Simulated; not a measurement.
# Random alloy of the zinc-blende GaP-InP line, x = 0.125 (64 atoms): from LDA to hybrid functionals, part 3 of 3

What does exact exchange change in random alloy of the zinc-blende GaP-InP line, x = 0.125 (64 atoms)?

Kohn-Sham DFT, PBE, PAW (set soft_2), plane waves.

The cell: 28 Ga, 32 P and 4 In. The host structure and its lattice constant were typed by rule, without a check against the phase diagram. The Brillouin zone is sampled at Γ only, in a cell whose shortest periodic width is 11 Å.

So far. Step 7 (Functional PBE0): Forces differ from the reference by 19 meV/Å r.m.s., 3.7 % of their size; the pressure by -2.1 GPa and the gap by +1.6 eV. It took 4.5 min and 22 cycles; the reference's time can't be set against it, since the two runs asked for unlike analyses. Step 8 (Functional PBEsol): Forces differ from the reference by 18 meV/Å r.m.s., 3.4 % of their size; the pressure by -2.8 GPa and the gap by -0.085 eV.

## 9. Functional B3LYP

B3LYP mixes in a fifth of exact exchange at all ranges, with LYP correlation.

This step: Kohn-Sham DFT, B3LYP, PAW (set soft_2), plane waves.

Input file input.yaml:

```yaml
crystal:
  lattice:
    - [11.1325, 0.0, 0.0]
    - [0.0, 11.1325, 0.0]
    - [0.0, 0.0, 11.1325]
  atoms:
    [... the 64 atom lines of step 2 ...]
kpoints:
  mp_grid: { grid: [1, 1, 1] }
hamiltonian:
  xc: b3lyp
scf:
  occupations: { method: fixed }
output:
  forces: true
  stress: true
  populations: true
  dos:
    method: { smearing: { sigma: 0.08 } }
    de: 0.1
    projected: { site_lists: { Ga: [Ga], In: [In], P: [P] } }
  eigenvalues: true
```

Command:

```sh
dft run input.yaml --threads 4 --pin off --max-ram 15872MiB --backend cpu --events-out ev --progress --plain --runs-dir out
```

Numbers of over 12 decimals in the logs are rounded to 6 here.

The log of the run:

```text
[...]
Crystal: 64 atoms, lattice volume = 1379.679 Å³
Basis set: ecut = 420 eV, 27081 PW (Γ), exchange–correlation on 150×150×150 points (8 copies of the dense FFT grid, shifted against one another)
Bands: 352, of which v1, the nominal top of the filled ones, is band 288 counted from 1 (287 counted from 0)
Symmetry: 1 space group operations
[...]
k-points: 1
[...]
SCF iter   1: F=—  HF=-152893.879764 eV  |F-HF|=—  |Δ(HF+E_count)|=         —  Δρ=5.61e-3  dr2=6.39e-1  ethr=1.77e-3  ⟨swp⟩=13.0  Hψ=1771  notcnv=0
[...]
SCF iter   6: F=—  HF=-152893.643123 eV  |F-HF|=—  |Δ(HF+E_count)|=   5.73e-4  Δρ=7.75e-5  dr2=2.69e-4  ethr=6.88e-7  ⟨swp⟩=5.0  Hψ=854  notcnv=0
SCF iter   7: F=-152893.643128 eV  HF=-152893.643129 eV  |F-HF|=1.05e-6  |Δ(HF+E_count)|=   6.38e-6  Δρ=4.06e-5  dr2=1.78e-5  ethr=4.67e-8  ⟨swp⟩=6.0  Hψ=958  notcnv=0
SCF 1 stopped early in 7 iterations: F = -152893.643128 eV  dr2 = 1.78e-5
[...]
Frozen-core exchange: fock
SCF iter   1: F=—  HF=-152960.246987 eV  |F-HF|=—  |Δ(HF+E_count)|=         —  Δρ=9.29e-3  dr2=4.71e-1  ethr=3.09e-8  ⟨swp⟩=10.0  Hψ=2804  notcnv=0
[...]
SCF iter   6: F=—  HF=-152960.217436 eV  |F-HF|=—  |Δ(HF+E_count)|=   4.18e-3  Δρ=1.96e-4  dr2=2.97e-4  ethr=3.09e-8  ⟨swp⟩=5.0  Hψ=1506  notcnv=0
SCF iter   7: F=-152960.217324 eV  HF=-152960.217335 eV  |F-HF|=1.14e-5  |Δ(HF+E_count)|=   1.01e-4  Δρ=2.76e-5  dr2=4.07e-5  ethr=3.09e-8  ⟨swp⟩=4.0  Hψ=996  notcnv=0
SCF 2 stopped early in 7 iterations: F = -152960.217324 eV  dr2 = 4.07e-5
[...]
hybrid outer 1: dexx = +2.033e-1 eV, tail = 3.50e-4 eV
Frozen-core exchange: fock
SCF iter   1: F=—  HF=-152960.214414 eV  |F-HF|=—  |Δ(HF+E_count)|=         —  Δρ=5.24e-5  dr2=1.32e-4  ethr=3.04e-7  ⟨swp⟩=4.0  Hψ=885  notcnv=0
[...]
SCF iter   6: F=—  HF=-152960.214402 eV  |F-HF|=—  |Δ(HF+E_count)|=   2.64e-8  Δρ=6.32e-7  dr2=1.23e-8  ethr=2.25e-11  ⟨swp⟩=4.0  Hψ=824  notcnv=0
SCF iter   7: F=-152960.214402 eV  HF=-152960.214402 eV  |F-HF|=4.37e-10  |Δ(HF+E_count)|=  2.91e-10  Δρ=2.46e-7  dr2=6.96e-9  ethr=1.35e-12 (applied; sched 1.01e-12)  ⟨swp⟩=5.0  Hψ=1027  notcnv=0
SCF 3 converged in 7 iterations: F = -152960.214402 eV  dr2 = 6.96e-9
[...]
Frozen-core exchange: fock
SCF iter   1: F=—  HF=-152960.214401 eV  |F-HF|=—  |Δ(HF+E_count)|=         —  Δρ=7.37e-7  dr2=1.42e-8  ethr=9.83e-11  ⟨swp⟩=11.0  Hψ=947  notcnv=0
[...]
SCF iter   2: F=-152960.214401 eV  HF=-152960.214401 eV  |F-HF|=1.11e-9  |Δ(HF+E_count)|=   1.46e-9  Δρ=2.22e-7  dr2=2.05e-9  ethr=2.12e-12  ⟨swp⟩=5.0  Hψ=1142  notcnv=0
SCF 4 converged in 2 iterations: F = -152960.214401 eV  dr2 = 2.05e-9
[...]
Free energy (F): -152960.214401 eV
Frozen-core exchange: fock
[...]
Internal energy: -152960.214401 eV  (E = F + TS)
E sigma→0 (E₀):  -152960.214401 eV
Fermi energy:    6.302914 eV
[...]
Σ components = -152960.214401   (vs F -152960.214401, Δ=0.00e0)
--- Forces (eV/Å), atoms counted from 1 ---
  atom   1  Ga    -0.50712512     0.18537094    -0.04236778
  atom   2  P      0.44810374    -0.18216981     0.43234740
  atom   3  Ga    -0.44014401     0.17642437    -0.27525055
  atom   4  P     -1.08216010    -1.29271729     1.62395573
[...]
atom  64  P      0.02589467    -0.13733608     0.00718245
  max |Σ_I F_I| component: 5.54e-5 eV/Å
--- Stress (GPa, compression-positive) ---
        1.805935       0.011866      -0.049757
        0.011866       1.797433       0.112979
       -0.049757       0.112979       1.749036
  P = ⅓ Tr σ = 1.7841 GPa (17.841 kbar)
--- Band table (eV) ---
[...]
--- Löwdin populations: 64 sites ---
  site symbol       q [e]
     0     Ga     12.8784
     1      P      5.0706
     2     Ga     12.8771
[...]
63      P      5.0740
  spilling = 0.002796 (of n_electrons = 576.000000)
```

The job ended after 4.6 min (4 threads of Intel Xeon Platinum 8488C (Sapphire Rapids), shared host; peak memory 4 GiB; 17 min of CPU time).

Forces differ from the reference by 25 meV/Å r.m.s., 4.9 % of their size; the pressure by +1.0 GPa and the gap by +1.2 eV. It took 4.6 min and 23 cycles; the reference's time can't be set against it, since the two runs asked for unlike analyses.

## 10. A changed input

The input is spoilt on purpose; the run shows how that looks.

This step: Kohn-Sham DFT, PBE, PAW (set soft_2), plane waves.

Input file input.yaml:

```yaml
crystal:
  lattice:
    - [11.1325, 0.0, 0.0]
    - [0.0, 11.1325, 0.0]
    - [0.0, 0.0, 11.1325]
  atoms:
    - { symbol: GAx, position: [0.00292, 0.9989, 0.99905] }
    - { symbol: P, position: [0.12307, 0.12655, 0.12087] }
    - { symbol: Ga, position: [0.00313, 0.24863, 0.25057] }
    - { symbol: P, position: [0.12455, 0.37763, 0.3713] }
    [... 54 atom lines left out ...]
    - { symbol: Ga, position: [0.50008, 0.74959, 0.75239] }
    - { symbol: P, position: [0.62448, 0.87622, 0.87443] }
    - { symbol: Ga, position: [0.74771, 0.50056, 0.7509] }
    - { symbol: P, position: [0.87732, 0.6248, 0.87389] }
    - { symbol: Ga, position: [0.75101, 0.75043, 0.5005] }
    - { symbol: P, position: [0.87487, 0.87708, 0.62566] }
kpoints:
  mp_grid: { grid: [1, 1, 1] }
hamiltonian:
  xc: pbe
scf:
  occupations: { method: fixed }
  max_iter: 50
output:
  forces: true
```

The log of the run:

```text
Error: YAML parse error: error: line 7 column 17: `GAx` is not an element symbol (H … Og, case-exact)
 --> <input>:7:17
  |
5 |     - [0.0, 0.0, 11.1325]
6 |   atoms:
7 |     - { symbol: GAx, position: [0.00292, 0.9989, 0.99905] }
  |                 ^ `GAx` is not an element symbol (H … Og, case-exact)
8 |     - { symbol: P, position: [0.12307, 0.12655, 0.12087] }
9 |     - { symbol: Ga, position: [0.00313, 0.24863, 0.25057] }
  |
```

Elapsed: 0.02 s, on 4 threads; peak memory 0.024 GiB.

The run ended with an error.

The program's message: “Error: YAML parse error: error: line 7 column 17: `GAx` is not an element symbol (H … Og, case-exact)”

The fault in the input: an unknown element (crystal.atoms[0].symbol = "GAx"). The fix is to type the element's symbol rightly.

## 11. All settings compared

Differences are against the plane-wave reference (Kohn-Sham DFT, PBE, PAW (set soft_2), plane waves), whose r.m.s. force component is 0.511 eV/Å. Times are for 4 threads of Intel Xeon Platinum 8488C (Sapphire Rapids), shared host. The reference's time includes grids, which some other runs skip.

```tsv
run	Δ force, r.m.s. (meV/Å)	share of r.m.s. force (%)	Δ pressure (GPa)	Δ gap (eV)	cycles	time	host memory (GiB)
reference	-	-	-	-	9	30 s	1.7
functional HSE06	16.5	3.22	-1.87	0.928	22	5.1 min	3.9
functional r2SCAN (500 eV)	23.9	4.68	-2.29	0.433	9	42 s	4.2
functional LDA	32.1	6.28	-4.87	-0.218	8	14 s	1.6
functional HSE06, support functions	16.4	3.20	-1.86	0.929	14	20 min	11
functional PBE0	18.7	3.67	-2.12	1.61	22	4.5 min	3.9
functional PBEsol	17.6	3.43	-2.84	-0.0848	8	14 s	1.7
functional B3LYP	25.0	4.88	1.03	1.19	23	4.6 min	4.0
```

## 12. What the reference run shows

The comparisons rest on this run, so its electronic structure is set out here.

Length of the force by element:

```tsv
element	coordination	atoms	mean length of the force (eV/Å)	spread	least	most
Ga	all	28	0.322	0.152	0.161	0.730
In	all	4	0.434	0.209	0.149	0.702
P	all	32	0.963	0.708	0.119	2.58
```

Löwdin charges by element (they lack the spilled electrons, 0.023 e an atom on average):

```tsv
element	coordination	atoms	mean charge (e)	spread	least	most
Ga	all	28	0.0827	0.0035	0.0757	0.0918
In	all	4	0.315	0.0014	0.312	0.316
P	all	32	-0.0647	0.0358	-0.154	-0.0274
```

Charge against the make-up of the first shell:

```tsv
Ga neighbours of P	atoms	mean charge (e)
2	2	-0.151
3	12	-0.094
4	18	-0.036
```

Density of states as counts of states in windows of 1 eV (from the Fermi level), total and the larger projections:

```tsv
from (eV)	to (eV)	total	P p	Ga p	Ga s	P s
-14	-13	0.0	0.0	0.0	0.0	0.0
-13	-12	2.0	0.0	0.0	0.8	1.0
-12	-11	11.7	0.5	2.3	2.5	5.3
-11	-10	32.3	1.2	6.4	5.1	16.7
-10	-9	18.0	0.0	4.7	0.0	11.8
-9	-7	0.0	0.0	0.0	0.0	0.0
-7	-6	26.0	11.6	1.5	11.1	0.3
-6	-5	23.9	10.2	2.3	6.9	3.0
-5	-4	0.1	0.0	0.0	0.0	0.0
-4	-3	59.8	34.1	15.5	4.0	2.8
-3	-2	12.2	8.1	3.5	0.0	0.0
-2	-1	57.5	42.1	13.2	0.0	0.0
-1	0	8.8	7.0	1.4	0.0	0.0
0	1	3.6	3.2	0.3	0.0	0.0
1	2	21.6	3.3	4.8	5.5	4.8
2	3	22.5	5.2	7.2	5.2	1.7
3	4	31.8	6.6	11.1	3.7	4.0
4	5	40.1	13.4	13.4	3.7	0.1
```

The curve was stored every 0.100 eV, coarse against its broadening of 0.08 eV, so these counts are rough.

With fixed occupations the program's Fermi level is the highest filled level; weight inside the gap is the broadening of levels at its edges.

Between -15 and -14 eV lie 320 more states.

The levels nearest the highest filled one (over half full), pooled over k-points and spins:

```tsv
level less the highest filled one (eV)	occupation
-1.05	2
-1.03	2
-1.02	2
-0.0365	2
-0.0351	2
0	2
1.27	0
1.36	0
1.45	0
1.46	0
1.56	0
1.64	0
```

Electrostatic potential energy in the ac plane at fractional y = 0.248, with atoms of Ga and In within 0.2 Å of it. With pseudopotentials it is smooth inside the atoms' cores, unlike the true potential.

Values in eV, 13 rows by 16 columns, each cell a mean:
```
 11  10   5 -11 -13   1   9  10  10  10   5 -10 -12   1   9  11
  8   9   9   7   7   8   8   7   6   8   9   8   7   8   9   8
-12   2   9  10  10  10   4 -15 -18  -3   9  10  11  10   5 -10
-15  -1   9  11  11  10   1 -20 -22  -8   8  10  11  10   3 -14
  3   7   9   9   9   9   8   2  -1   6   8   8   8   9   8   4
 10  10   6  -5  -7   4   9  10  10   9   5 -10 -13   1   9  10
 11  10   3 -15 -16  -2   9  11  11  10   0 -21 -22  -9   9  11
 10  10   8   0  -2   6   9  10  10   9   7  -4  -7   4   9  10
 -2   6   9  10  10   9   8   1  -1   6   9   9   9   9   8   1
-16  -4   9  11  11  10   3 -14 -16  -3   9  11  11  10   4 -14
 -8   3   9  10  10  10   6  -6  -8   3   9  10  10  10   7  -5
  9   9   8   5   4   8   9   9   9   9   8   5   4   8   9   9
 11  10   4 -13 -15  -1  10  11  11  10   4 -13 -15  -2   9  11
```
Columns run along a (11.1 Å; values clipped at the 3rd and 97th percentile), rows up along c (11.1 Å). Atoms in or near the plane, at fractional coordinates: Ga at (0.00, 0.25), Ga at (0.25, 0.00), Ga at (0.00, 0.75), Ga at (0.25, 0.50), Ga at (0.50, 0.25), Ga at (0.75, 0.00), In at (0.50, 0.75), In at (0.75, 0.50).

Valence density in the ac plane at fractional y = 0.248, with atoms of Ga and In within 0.2 Å of it. It is the smooth field of the valence electrons, not physical close to the nuclei.

Ten steps, logarithmic in the rise over the least value, from '0' (0 e/Å³) to '9' (33 e/Å³), each cell a mean:
```
0000014884100000000012686210000
0000011221100000000001222110000
0000000000000000000000000000000
1110000000000111111000000000111
4310000000001135431000000000124
9621000000001357752000000000148
8521000000001256642000000000137
2210000000000123321000000000112
0000000000000011110000000000000
0000011111000000000001111100000
0000012442100000000012454210000
0000015995100000000013676410000
0000014774100000000013566310000
0000011221100000000011333210000
0000000000000000000000111100000
1110000000000111110000000000111
5310000000000124421000000000124
9721000000000269841000000000138
8521000000000258731000000000136
2211000000000122211000000000012
0000000000000000000000000000000
0000011111000000000001111100000
0000012442100000000011353110000
0000015995100000000012798310000
```
Columns run along a (11.1 Å), rows up along c (11.1 Å). Atoms in or near the plane, at fractional coordinates: Ga at (0.00, 0.25), Ga at (0.25, 0.00), Ga at (0.00, 0.75), Ga at (0.25, 0.50), Ga at (0.50, 0.25), Ga at (0.75, 0.00), In at (0.50, 0.75), In at (0.75, 0.50).

Mean Löwdin charges: Ga +0.08, In +0.31, P -0.06 e. Charges this small depend on the projection, at times even in sign. The charge on P changes by +0.058 e for each Ga neighbour that takes the place of another kind, on average.

## 13. Structure statistics

These statistics describe the geometry on which the runs were made.

Density 4.10 g/cm³, 21.56 Å³ an atom.

Pair distribution functions g(r), in bins of 0.2 Å:

```tsv
r (Å)	total	P-P	P-Ga	P-In	Ga-Ga	Ga-In	In-In
2.30	2.33	0.00	4.79	3.80	0.00	0.00	0.00
2.50	3.58	0.00	7.05	8.00	0.00	0.00	0.00
2.70	0.00	0.00	0.00	0.00	0.00	0.00	0.00
2.90	0.00	0.00	0.00	0.00	0.00	0.00	0.00
3.10	0.00	0.00	0.00	0.00	0.00	0.00	0.00
3.30	0.00	0.00	0.00	0.00	0.00	0.00	0.00
3.50	0.00	0.00	0.00	0.00	0.00	0.00	0.00
3.70	0.00	0.00	0.00	0.00	0.00	0.00	0.00
3.90	6.62	13.07	0.00	0.00	13.19	13.93	8.80
4.10	0.05	0.20	0.00	0.00	0.00	0.00	0.00
4.30	0.00	0.00	0.00	0.00	0.00	0.00	0.00
4.50	1.40	0.00	2.84	2.46	0.00	0.00	0.00
4.70	3.44	0.00	6.83	7.20	0.00	0.00	0.00
4.90	0.00	0.00	0.00	0.00	0.00	0.00	0.00
5.10	0.00	0.00	0.00	0.00	0.00	0.00	0.00
5.30	0.00	0.00	0.00	0.00	0.00	0.00	0.00
5.50	1.52	2.98	0.00	0.00	3.08	3.01	4.46
5.70	0.14	0.34	0.00	0.00	0.27	0.15	0.00
5.90	0.03	0.00	0.07	0.00	0.00	0.00	0.00
6.10	2.77	0.00	5.52	5.58	0.00	0.00	0.00
6.30	0.00	0.00	0.00	0.00	0.00	0.00	0.00
6.50	0.00	0.00	0.00	0.00	0.00	0.00	0.00
6.70	1.11	2.25	0.00	0.00	2.23	2.24	1.50
6.90	3.31	6.62	0.00	0.00	6.63	6.60	7.35
7.10	0.32	0.00	0.62	0.75	0.00	0.00	0.00
7.30	2.31	0.00	4.63	4.50	0.00	0.00	0.00
7.50	0.00	0.00	0.00	0.00	0.00	0.00	0.00
7.70	0.01	0.04	0.00	0.00	0.00	0.00	0.00
```

Bonds by pair of elements; cutoffs follow the first minimum of g(r), held within bounds set by covalent radii, and pairs that aren't listed don't count as bonded:

```tsv
pair A-B	cutoff (Å)	bonds	mean length (Å)	spread (Å)	shortest (Å)	B about A	A about B
P-Ga	2.88	112	2.41	0.027	2.32	3.5	4
P-In	2.91	16	2.41	0.022	2.37	0.5	4
```

How many atoms have how many bonded neighbours:

```tsv
element	mean	4
Ga	4	28
In	4	4
P	4	32
```

Rings of the network by King's shortest-path rule, up to 12 atoms, one path for each pair of neighbours; H, halogens, alkali and alkaline-earth atoms are left out, and the last column divides by all other atoms, bonded or not:

```tsv
ring size (atoms)	rings	per network atom
6	126	1.97
```

For some of the pairs, g(r) has its first main peak near 3.94 Å (P-P), 2.41 Å (P-Ga), 2.41 Å (P-In), 3.94 Å (Ga-Ga) and 3.94 Å (Ga-In). Counting bonds as in the table, all Ga atoms have 4, all In atoms have 4 and all P atoms have 4 bonded neighbours. All rings counted have 6 atoms.

A closer look about P16, which bears the longest force: 17 atoms, nearest first, numbered in the order of the input, with positions taken from that point.

```tsv
atom	x	y	z	distance (Å)	bonds	Löwdin charge (e)	Fx	Fy	Fz (eV/Å)
P16	0.00	0.00	0.00	0.00	4	-0.15	0.36	-0.14	-2.55
In29	-1.37	1.39	1.34	2.37	4	0.32	-0.36	0.30	0.52
In43	1.44	-1.39	1.33	2.40	4	0.31	-0.07	-0.31	0.11
Ga15	-1.39	-1.36	-1.43	2.42	4	0.09	-0.03	-0.18	-0.06
Ga57	1.45	1.35	-1.45	2.45	4	0.09	-0.38	0.46	0.23
P14	0.03	-2.79	2.72	3.90	4	-0.09	-0.95	-0.72	0.99
P12	-2.79	-0.02	2.74	3.91	4	-0.10	-0.77	-0.72	0.79
P44	2.81	-0.01	2.73	3.92	4	-0.09	0.80	0.97	1.18
P30	0.02	2.78	2.76	3.92	4	-0.10	0.74	0.89	0.80
P10	-2.79	-2.79	-0.03	3.95	4	-0.04	0.20	0.12	-0.12
P26	-2.81	2.77	-0.03	3.95	4	-0.09	-0.43	1.14	-1.16
P22	0.01	2.79	-2.83	3.97	4	-0.09	1.11	0.64	1.24
P6	-0.01	-2.79	-2.84	3.98	4	-0.04	0.30	0.20	0.28
P4	-2.78	0.03	-2.87	3.99	4	-0.09	-1.04	-1.23	1.54
P36	2.80	0.01	-2.84	3.99	4	-0.09	-0.81	0.53	-0.76
P58	2.81	2.83	-0.05	3.99	4	-0.04	-0.24	-0.50	0.08
P42	2.84	-2.82	-0.02	4.00	4	-0.15	-0.30	-1.43	-0.48
```

The column of bonds counts only the pairs P-Ga within 2.88 Å, P-In within 2.91 Å; other neighbours, such as metal atoms beside each other in a compound, aren't counted, and periodic images can show an atom twice.

## 14. Outcome

```json
{
 "free energy per atom": "-2383.0693 eV/atom",
 "density": "4.095 g/cm³",
 "pressure": "0.7557 GPa",
 "r.m.s. force component": "0.5114 eV/Å",
 "gap (highest filled to lowest empty level)": "1.272 eV",
 "wall time of the 8 DFT runs": "36 min"
}
```

In words: In order of size, the gap is 1.05 eV (LDA), 1.19 eV (PBEsol), 1.27 eV (PBE), 1.70 eV (r2SCAN), 2.20 eV (HSE06), 2.46 eV (B3LYP) and 2.89 eV (PBE0). Among the changes of functional, dispersion, potentials or spin set against this reference that can be judged, functional LDA moves the forces most, by 32 meV/Å r.m.s. (6.3 %). Left aside here: functional HSE06, support functions (16 meV/Å). The gap changes by +0.93 eV with HSE06.

The highest filled and lowest empty levels differ by 1.27 eV at Γ alone; the mesh holds the band edges only if they fold onto it, so the gap at this level can be narrower or closed, while semilocal functionals tend to narrow gaps against experiment. Counting bonds as in the table, all Ga atoms have 4, all In atoms have 4 and all P atoms have 4 bonded neighbours.

Caveats: The geometry was built by rule, was displaced at random and isn't relaxed at this level: its force components are 0.51 eV/Å r.m.s.

[Logs are printed without paths, hosts, clocks, repeated set-up lines and the standing remarks that a program may print on its own settings, such as how far it seeks lower states.]

[Hosts, paths, dates, database ids (printed as entryN), source tags and the programs' standing remarks are cut or masked in the printed files.]
